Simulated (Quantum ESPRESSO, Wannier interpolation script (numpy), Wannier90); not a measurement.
# 2H NiF2 monolayer: anomalous Hall and Nernst conductivities from Wannier functions, part 2 of 3

Aim: the intrinsic anomalous Hall and Nernst conductivities of 2H NiF2 monolayer, and how far they are converged.

Quantum ESPRESSO and Wannier90; PBE, plane waves, spinors with spin–orbit coupling; Wannier interpolation.

So far. Step 3 (Relaxation): Over 8 geometries the lattice constant goes from 2.574 to 2.765 Å and the thickness between the outer atoms from 2.69 to 2.52 Å; the total force ends at 5.0e-4 eV/Å. Step 4 (Self-consistent run): The run ends ferromagnetic, in the typed pattern.

### 8. Wannier90

Level of this step: PBE plane-wave DFT on spinors with spin-orbit coupling, PseudoDojo norm-conserving fully relativistic potentials; Wannier functions (Wannier90).

The subspace is chosen for smoothness across the zone with the frozen states kept; with no localisation steps the functions are the projections of the trial orbitals on that subspace.

File w.win:

```
num_wann = 28
num_bands = 94
exclude_bands = 1-8
dis_win_max = 27.75
dis_froz_max = 0.35
dis_num_iter = 40
dis_conv_tol = 1e-7
dis_mix_ratio = 0.8
num_iter = 0
conv_tol = 1e-6
conv_window = 4
num_print_cycles = 50
guiding_centres = true
spinors = true
spn_formatted = true
write_u_matrices = true
begin projections
f=0.000000,0.000000,0.500000:s;d
f=0.333333,0.666667,0.582236:s;p
f=0.333333,0.666667,0.417764:s;p
end projections
begin unit_cell_cart
ang
 2.76530479 0.00000000 0.00000000
 -1.38265240 2.39482420 0.00000000
 0.00000000 0.00000000 15.34000000
end unit_cell_cart
begin atoms_frac
Ni 0.00000000 0.00000000 0.50000000
F 0.33333333 0.66666667 0.58223596
F 0.33333333 0.66666667 0.41776404
end atoms_frac
mp_grid = 6 6 1
begin kpoints
 0.0000000000 0.0000000000 0.0000000000
 0.0000000000 0.1666666667 0.0000000000
 0.0000000000 0.3333333333 0.0000000000
 ... (the rest of the uniform mesh)
end kpoints
```

Command:

```console
OMP_NUM_THREADS=1 mpirun -n 4 wannier90.x w > wannier90.out
```

The log of the run:

```text
[excerpt: banners, tables of k-points and intermediate centres left out]
                                    SYSTEM
                                    ------
                              Lattice Vectors (Ang)
                    a_1     2.765305   0.000000   0.000000
                    a_2    -1.382652   2.394824   0.000000
                    a_3     0.000000   0.000000  15.340000
                   Unit Cell Volume:     101.58790  (Ang^3)
                        Reciprocal-Space Vectors (Ang^-1)
                    b_1     2.272149   1.311826  -0.000000
                    b_2     0.000000   2.623652   0.000000
                    b_3     0.000000  -0.000000   0.409595
 *----------------------------------------------------------------------------*
 |   Site       Fractional Coordinate          Cartesian Coordinate (Ang)     |
 +----------------------------------------------------------------------------+
 | ni   1   0.00000   0.00000   0.50000   |    0.00000   0.00000   7.67000    |
 | f    1   0.33333   0.66667   0.58224   |   -0.00000   1.59655   8.93150    |
 | f    2   0.33333   0.66667   0.41776   |   -0.00000   1.59655   6.40850    |
 *----------------------------------------------------------------------------*
                                ------------
[... cut ...]
  WF centre and spread   10  (  0.000000, -0.026114,  7.670000 )     0.49339693
  WF centre and spread   11  (  0.000000,  0.019505,  7.670000 )     0.46205748
  WF centre and spread   12  (  0.000000,  0.026116,  7.670000 )     0.49339550
  WF centre and spread   13  ( -0.000012,  1.596556,  8.913224 )     0.41690171
  WF centre and spread   14  ( -0.000012,  1.596557,  8.913939 )     0.41672213
  WF centre and spread   15  ( -0.000000,  1.596550,  8.891598 )     0.56167948
  WF centre and spread   16  ( -0.000000,  1.596550,  8.890682 )     0.57470932
  WF centre and spread   17  (  0.000011,  1.597399,  8.897984 )     0.54190270
  WF centre and spread   18  (  0.000011,  1.597727,  8.898574 )     0.54720749
  WF centre and spread   19  ( -0.000000,  1.595680,  8.897984 )     0.54190217
  WF centre and spread   20  ( -0.000000,  1.595348,  8.898574 )     0.54720691
  WF centre and spread   21  ( -0.000012,  1.596556,  6.426776 )     0.41690171
  WF centre and spread   22  ( -0.000012,  1.596557,  6.426061 )     0.41672213
  WF centre and spread   23  ( -0.000000,  1.596550,  6.448402 )     0.56167948
  WF centre and spread   24  ( -0.000000,  1.596550,  6.449318 )     0.57470932
  WF centre and spread   25  (  0.000011,  1.597399,  6.442016 )     0.54190270
  WF centre and spread   26  (  0.000011,  1.597727,  6.441426 )     0.54720749
  WF centre and spread   27  ( -0.000000,  1.595680,  6.442016 )     0.54190217
  WF centre and spread   28  ( -0.000000,  1.595348,  6.441426 )     0.54720691
  Sum of centres and spreads ( -0.000025, 25.544721,214.760000 )    16.16965921
         Spreads (Ang^2)       Omega I      =    12.297526834
        ================       Omega D      =     0.004098447
                               Omega OD     =     3.868033868
    Final Spread (Ang^2)       Omega Total  =    16.169659149
 Writing checkpoint file w.chk... done
 *---------------------------------------------------------------------------*
 |                               PLOTTING                                    |
 *---------------------------------------------------------------------------*
 *===========================================================================*
 *===========================================================================*
 All done: wannier90 exiting
```

Wannier90's subspace iteration was stopped at its cap, which is common practice; the check of the interpolation is the first test of the model.

Read from the output:

```
gauge-invariant spread : 12.30 Å²
diagonal spread        : 0.004098 Å²
off-diagonal spread    : 3.868 Å²
total spread           : 16.17 Å²
```

### 9. Check of the interpolation

Before any sum the model is held against the path.

File w.win:

```
(the same file with)
geninterp = true
```

Command:

```console
OMP_NUM_THREADS=1 postw90.x w > geninterp.out
```

The log of the run:

```text
[excerpt: banners, tables of k-points and intermediate centres left out]
                                    SYSTEM
                                    ------
                              Lattice Vectors (Ang)
                    a_1     2.765305   0.000000   0.000000
                    a_2    -1.382652   2.394824   0.000000
                    a_3     0.000000   0.000000  15.340000
                   Unit Cell Volume:     101.58790  (Ang^3)
                        Reciprocal-Space Vectors (Ang^-1)
                    b_1     2.272149   1.311826  -0.000000
                    b_2     0.000000   2.623652   0.000000
                    b_3     0.000000  -0.000000   0.409595
 *----------------------------------------------------------------------------*
 |   Site       Fractional Coordinate          Cartesian Coordinate (Ang)     |
 +----------------------------------------------------------------------------+
 | ni   1   0.00000   0.00000   0.50000   |    0.00000   0.00000   7.67000    |
 | f    1   0.33333   0.66667   0.58224   |   -0.00000   1.59655   8.93150    |
 | f    2   0.33333   0.66667   0.41776   |   -0.00000   1.59655   6.40850    |
 *----------------------------------------------------------------------------*
 *-------------------------------- POSTW90 -----------------------------------*
 |  Number of Wannier Functions               :                28             |
 |  Number of electrons per state             :                 1             |
 |  Scissor shift applied to conduction bands :             0.000             |
 |  Number of valence bands                   :       not defined             |
 |  Fermi energy (eV)                         :             0.000             |
 |  Output verbosity (1=low, 5=high)          :                 1             |
[... cut ...]
 *----------------------------------------------------------------------------*
 *----------------------------------------------------------------------------*
 *------------------------Generic Band Interpolation--------------------------*
 |  Compute Properties at given k-points      :                 T             |
 |  Calculate band gradients                  :                 F             |
 |  Write data into a single file             :                 T             |
 *----------------------------------------------------------------------------*
 *---------------------------------- K-MESH ----------------------------------*
 +----------------------------------------------------------------------------+
 |                    Distance to Nearest-Neighbour Shells                    |
 |                    ------------------------------------                    |
 |          Shell             Distance (Ang^-1)          Multiplicity         |
 |          -----             -----------------          ------------         |
 +----------------------------------------------------------------------------+
 | The b-vectors are chosen automatically                                     |
 | The following shells are used:                       1,  2                 |
 +----------------------------------------------------------------------------+
 |                        Shell   # Nearest-Neighbours                        |
 |                        -----   --------------------                        |
 |                          1               2                                 |
 |                          2               6                                 |
 +----------------------------------------------------------------------------+
 | Completeness relation is fully satisfied [Eq. (B1), PRB 56, 12847 (1997)]  |
 +----------------------------------------------------------------------------+
 |                  b_k Vectors (Ang^-1) and Weights (Ang^2)                  |
 |                  ----------------------------------------                  |
 |            No.         b_k(x)      b_k(y)      b_k(z)        w_b           |
 |            ---        --------------------------------     --------        |
 +----------------------------------------------------------------------------+
 |                           b_k Directions (Ang^-1)                          |
 |                           -----------------------                          |
 |            No.           x           y           z                         |
 |            ---        --------------------------------                     |
 +----------------------------------------------------------------------------+
 Reading restart information from file w.chk :
 written on   at 02:55:23 ... done
 *---------------------------------------------------------------------------*
 |                      Generic Band Interpolation routines                  |
 *---------------------------------------------------------------------------*
 |                                All done.                                  |
 *---------------------------------------------------------------------------*
 *===========================================================================*
 *===========================================================================*
 All done: postw90 exiting
```

Wannier model against the run's bands. Electronic bands along the path, in eV, zero at the Fermi level; # counts the bands kept:

| point | #15 | #16 | #17 | #18 | #19 | #20 | #21 | #22 |
| --- | --- | --- | --- | --- | --- | --- | --- | --- |
| Γ | -1.52 | -1.40 | -0.50 | -0.37 | 0.03 | 0.12 | 2.52 | 2.78 |
| halfway | -1.61 | -1.49 | -0.54 | -0.36 | 0.09 | 0.39 | 6.21 | 6.54 |
| M | -1.70 | -1.55 | -0.63 | -0.26 | 0.36 | 0.63 | 9.06 | 9.52 |
| halfway | -1.70 | -1.39 | -0.94 | 0.00 | 0.32 | 0.69 | 9.40 | 9.88 |
| K | -1.46 | -1.35 | -1.24 | 0.15 | 0.34 | 0.71 | 9.77 | 10.26 |
| halfway | -1.58 | -1.56 | -0.61 | -0.27 | 0.06 | 0.52 | 6.87 | 7.23 |
| Γ | -1.52 | -1.40 | -0.50 | -0.37 | 0.03 | 0.12 | 2.52 | 2.78 |

The same for DFT:

| point | #15 | #16 | #17 | #18 | #19 | #20 | #21 | #22 |
| --- | --- | --- | --- | --- | --- | --- | --- | --- |
| Γ | -1.52 | -1.40 | -0.50 | -0.37 | 0.03 | 0.12 | 2.52 | 2.78 |
| M | -1.70 | -1.55 | -0.63 | -0.26 | 0.36 | 0.63 | 7.10 | 7.31 |
| K | -1.46 | -1.35 | -1.24 | 0.15 | 0.34 | 0.71 | 7.95 | 8.21 |
| Γ | -1.52 | -1.40 | -0.50 | -0.37 | 0.03 | 0.12 | 2.52 | 2.78 |

Read from the output:

```yaml
miss_along_the_path_near_the_fermi_energy_r_m_s: 7.00e-4 eV
miss_along_the_path_near_the_fermi_energy_largest: 0.0023 eV
```

### 10. Hall conductivity by postw90

postw90 sums the same curvature point by point at zero temperature, here on a coarse mesh as a check of size and sign.

File w.win:

```
(the same file with)
berry = true
berry_task = ahc
berry_kmesh = 66 66 1
berry_curv_adpt_kmesh = 3
berry_curv_adpt_kmesh_thresh = 50
fermi_energy_min = -3.6542
fermi_energy_max = -1.6542
fermi_energy_step = 0.1
```

Command:

```console
OMP_NUM_THREADS=1 mpirun -n 4 postw90.x w > ahc.out
```

The log of the run:

```text
[excerpt: banners, tables of k-points and intermediate centres left out]
                                    SYSTEM
                                    ------
                              Lattice Vectors (Ang)
                    a_1     2.765305   0.000000   0.000000
                    a_2    -1.382652   2.394824   0.000000
                    a_3     0.000000   0.000000  15.340000
                   Unit Cell Volume:     101.58790  (Ang^3)
                        Reciprocal-Space Vectors (Ang^-1)
                    b_1     2.272149   1.311826  -0.000000
                    b_2     0.000000   2.623652   0.000000
                    b_3     0.000000  -0.000000   0.409595
 *----------------------------------------------------------------------------*
 |   Site       Fractional Coordinate          Cartesian Coordinate (Ang)     |
 +----------------------------------------------------------------------------+
 | ni   1   0.00000   0.00000   0.50000   |    0.00000   0.00000   7.67000    |
 | f    1   0.33333   0.66667   0.58224   |   -0.00000   1.59655   8.93150    |
 | f    2   0.33333   0.66667   0.41776   |   -0.00000   1.59655   6.40850    |
 *----------------------------------------------------------------------------*
 *-------------------------------- POSTW90 -----------------------------------*
 |  Number of Wannier Functions               :                28             |
 |  Number of electrons per state             :                 1             |
 |  Scissor shift applied to conduction bands :             0.000             |
 |  Number of valence bands                   :       not defined             |
 |  Fermi energy     :      21 steps from   -3.654 to   -1.654 eV             |
 |  Output verbosity (1=low, 5=high)          :                 1             |
[... cut ...]
 ==========    -0.0000     0.0000    14.9969
 Fermi energy (ev):   -2.6542
  Points triggering refinement:    0( 0.00%)
 AHC (S/cm)       x          y          z
 ==========    -0.0000     0.0000     7.7626
 Fermi energy (ev):   -2.5542
  Points triggering refinement:    0( 0.00%)
 AHC (S/cm)       x          y          z
 ==========    -0.0000    -0.0000   229.4122
 Fermi energy (ev):   -2.4542
  Points triggering refinement:    0( 0.00%)
 AHC (S/cm)       x          y          z
 ==========     0.0000    -0.0000    92.4017
 Fermi energy (ev):   -2.3542
  Points triggering refinement:    0( 0.00%)
 AHC (S/cm)       x          y          z
 ==========    -0.0000     0.0000    57.5553
 Fermi energy (ev):   -2.2542
  Points triggering refinement:    0( 0.00%)
 AHC (S/cm)       x          y          z
 ==========    -0.0000     0.0000    12.9535
 Fermi energy (ev):   -2.1542
  Points triggering refinement:    0( 0.00%)
 AHC (S/cm)       x          y          z
 ==========    -0.0000    -0.0000    -7.8432
 Fermi energy (ev):   -2.0542
  Points triggering refinement:    0( 0.00%)
 AHC (S/cm)       x          y          z
 ==========    -0.0000    -0.0000   -12.9048
 Fermi energy (ev):   -1.9542
  Points triggering refinement:    0( 0.00%)
 AHC (S/cm)       x          y          z
 ==========     0.0000     0.0000     2.0027
 Fermi energy (ev):   -1.8542
  Points triggering refinement:    0( 0.00%)
 AHC (S/cm)       x          y          z
 ==========     0.0000     0.0000    -0.0000
 Fermi energy (ev):   -1.7542
  Points triggering refinement:    0( 0.00%)
 AHC (S/cm)       x          y          z
 ==========     0.0000     0.0000    -0.0000
 Fermi energy (ev):   -1.6542
  Points triggering refinement:    0( 0.00%)
 AHC (S/cm)       x          y          z
 ==========     0.0000     0.0000    -0.0000
 *===========================================================================*
 *===========================================================================*
 All done: postw90 exiting
```

T = 0 K, mesh [66, 66, 1]. Anomalous Hall conductivity, xy against shift of the Fermi energy, zero at the Fermi energy typed for the model:

| shift of the Fermi energy (eV) | anomalous Hall conductivity, xy (e²/h) |
| --- | --- |
| -1.000 | -0.095 |
| -0.900 | -0.062 |
| -0.800 | -0.04 |
| -0.700 | -0.032 |
| -0.600 | -0.126 |
| -0.500 | -0.999 |
| -0.400 | -1 |
| -0.300 | -0.085 |
| -0.200 | 0.05 |
| -0.100 | 0.059 |
| 0.000 | 0.031 |
| 0.100 | 0.908 |
| 0.200 | 0.366 |
| 0.300 | 0.228 |
| 0.400 | 0.051 |
| 0.500 | -0.031 |
| 0.600 | -0.051 |
| 0.700 | 0.008 |
| 0.800 | 0 |
| 0.900 | 0 |
| 1.000 | 0 |

The scan is centred on the Fermi energy typed for the model. At zero temperature and on this coarse mesh it is a rough check: at zero shift it gives 0.031 against 0.118 from the script's dense sum.

(Continued in part 3 of 3.)

[Logs and program files are shortened in this print: banners, set-up blocks, solver, clock and traceback lines can be left out without a mark of their own.]

[Logs are printed without paths, hosts, clocks, repeated set-up lines and the standing remarks that a program may print on its own settings, such as how far it seeks lower states.]

[Hosts, paths, dates, database ids (printed as entryN), source tags and the programs' standing remarks are cut or masked in the printed files.]

[Where a cell is said to come from a database of computed structures, the database is the Materials Project.]

[Lattice constants of own cells that a recipe calls measured were typed without a cited source.]

[This study's Quantum ESPRESSO runs used version 7.5.]
